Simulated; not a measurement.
# Calculated records

### BiP: relaxing a made-up structure

It takes space group Fm-3m (No. 225, cubic). The conventional cell has a = 5.850 Å, b = 5.850 Å, c = 5.850 Å, α = 90.00°, β = 90.00°, γ = 90.00°. Nearest to Bi lie 6 P at 2.92 Å. Nearest to P lie 6 Bi at 2.92 Å. Farther neighbours are not listed.

```yaml
method: DFT, PBE, plane-wave PAW, files of the set soft_1, scalar-relativistic, no spin, cell and ions relaxed at zero pressure; PAW set soft_1 (and 1 further level or step)
program: unnamed code
settings_of_one_run: cutoff 420 eV, 8×8×8 k-mesh, Fermi-Dirac occupations, smearing width 0.05 eV, PAW set soft 1
cost: 2 runs, 2.1 s in all on 4 threads of Intel Xeon Platinum 8488C (Sapphire Rapids), shared host (the runs of this entry)
notes: Spin-orbit coupling is left out, which can matter for elements this heavy.
space_group_relaxed: Fm-3m
conventional_cell: a = 5.850, b = 5.850, c = 5.850 Å; α = 90.0°, β = 90.0°, γ = 90.0°
volume_per_atom: 25.02 Å³ (guess 23.91)
```

BiP relaxes to Fm-3m with a = 5.850, b = 5.850 and c = 5.850 Å. The guessed volume was 4 % too small.

**A hypothetical structure for BiP**

It takes space group Fm-3m (No. 225, cubic). The conventional cell has a = 5.850 Å, b = 5.850 Å, c = 5.850 Å, α = 90.00°, β = 90.00°, γ = 90.00°. Nearest to Bi lie 6 P at 2.92 Å. Nearest to P lie 6 Bi at 2.92 Å. Farther neighbours are not listed.

```xyz
2
Lattice="0.0000 2.9250 2.9250 2.9250 0.0000 2.9250 2.9250 2.9250 0.0000" Properties=species:S:1:pos:R:3 pbc="T T T"
Bi    2.9250    2.9250    2.9250
P     0.0000    0.0000    0.0000
```

```yaml
method: DFT, PBE, plane-wave PAW, files of the set soft_1, scalar-relativistic, no spin, cell and ions relaxed at zero pressure; PAW set soft_1 (and 1 further level or step)
program: unnamed code
settings_of_one_run: cutoff 420 eV, 8×8×8 k-mesh, Fermi-Dirac occupations, smearing width 0.05 eV, PAW set soft 1
cost: 2 runs, 2.1 s in all on 4 threads of Intel Xeon Platinum 8488C (Sapphire Rapids), shared host (the runs of this entry)
notes: Spin-orbit coupling is left out, which can matter for elements this heavy.
space_group_relaxed: Fm-3m
conventional_cell: a = 5.850, b = 5.850, c = 5.850 Å; α = 90.0°, β = 90.0°, γ = 90.0°
volume_per_atom: 25.02 Å³ (guess 23.85)
```

BiP relaxes to Fm-3m with a = 5.850, b = 5.850 and c = 5.850 Å. The guessed volume was 5 % too small.

**BiP: relaxing a made-up structure**

It takes space group I4_1md (No. 109, tetragonal). Conventional cell: a = 3.747 Å, b = 3.747 Å, c = 14.517 Å, α = 90.00°, β = 90.00°, γ = 90.00°. Nearest to Bi lie 6 P at 2.90 to 3.08 Å. Nearest to P lie 6 Bi at 2.90 to 3.08 Å. Farther neighbours are not listed.

```yaml
method: DFT, PBE, plane-wave PAW, files of the set soft_1, scalar-relativistic, no spin, cell and ions relaxed at zero pressure; PAW set soft_1 (and 1 further level or step)
program: unnamed code
settings_of_one_run: cutoff 420 eV, 10×10×10 k-mesh, Fermi-Dirac occupations, smearing width 0.05 eV, PAW set soft 1
cost: 2 runs, 41 s in all on 4 threads of Intel Xeon Platinum 8488C (Sapphire Rapids), shared host (the runs of this entry)
notes: Bands cross the Fermi level, so it is a metal or semimetal at this level. Spin-orbit coupling is left out, which can matter for elements this heavy.
space_group_relaxed: I4_1md
conventional_cell: a = 3.747, b = 3.747, c = 14.517 Å; α = 90.0°, β = 90.0°, γ = 90.0°
volume_per_atom: 25.48 Å³ (guess 22.52)
```

BiP relaxes to I4_1md with a = 3.747, b = 3.747 and c = 14.517 Å. The guessed volume was 12 % too small.

[Logs are printed without paths, hosts, clocks, repeated set-up lines and the standing remarks that a program may print on its own settings, such as how far it seeks lower states.]

[Hosts, paths, dates, database ids (printed as entryN), source tags and the programs' standing remarks are cut or masked in the printed files.]
